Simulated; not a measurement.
Records of electronic-structure calculations.

```
! title: Ir(100) + 1 layer Pt(100) / 4.0 Å vacuum / Ir(100): current against voltage
! method: plane-wave DFT, PBE, PAW files; density and current solved under bias between two reservoirs (Landauer), atoms on ideal sites; PAW set soft_1 (and 1 further level or step)
! program: unnamed code
! settings of one run: cutoff 420 eV, 7×7×1 k-mesh, Fermi-Dirac occupations, smearing width 0.1 eV, lead face Ir(100), overlayer Pt(100), overlayer layers 1, gap 4 A, plane to plane, PAW set soft 1
! cost: 1 run, 23 min in all on 4 threads of Arm Neoverse V1, shared host (the runs of this entry)
! notes: The program’s warnings: xc potential rough in thin density. Spin-orbit coupling is left out, which matters for Ir and Pt.
! conductance at 0 V: 4.0e14 S/m²
! current density at -1 V: -3.14e14 A/m²
! current density at -0.5 V: -1.80e14 A/m²
! current density at 0.5 V: 1.97e14 A/m²
! current density at 1 V: 3.45e14 A/m²
! voltage drop at 1 V: 0.843 V
CELL_PARAMETERS angstrom
2.71487 0.00000 0.00000
0.00000 2.71487 0.00000
0.00000 0.00000 66.05564
ATOMIC_POSITIONS crystal
Ir 0.00000 0.00000 0.10597
Ir 0.50000 0.50000 0.13503
Ir 0.00000 0.00000 0.16410
Ir 0.50000 0.50000 0.19316
Ir 0.00000 0.00000 0.22222
Ir 0.50000 0.50000 0.25128
Ir 0.00000 0.00000 0.28034
Ir 0.50000 0.50000 0.30940
Ir 0.00000 0.00000 0.33847
Ir 0.50000 0.50000 0.36753
Ir 0.00000 0.00000 0.39659
Ir 0.50000 0.50000 0.42565
Ir 0.00000 0.00000 0.45471
Pt 0.50000 0.50000 0.48473
Ir 0.50000 0.50000 0.54529
Ir 0.00000 0.00000 0.57435
Ir 0.50000 0.50000 0.60341
Ir 0.00000 0.00000 0.63247
Ir 0.50000 0.50000 0.66153
Ir 0.00000 0.00000 0.69060
Ir 0.50000 0.50000 0.71966
Ir 0.00000 0.00000 0.74872
Ir 0.50000 0.50000 0.77778
Ir 0.00000 0.00000 0.80684
Ir 0.50000 0.50000 0.83590
Ir 0.00000 0.00000 0.86497
Ir 0.50000 0.50000 0.89403
```

[Logs are printed without paths, hosts, clocks, repeated set-up lines and the standing remarks that a program may print on its own settings, such as how far it seeks lower states.]

[Hosts, paths, dates, database ids (printed as entryN), source tags and the programs' standing remarks are cut or masked in the printed files.]
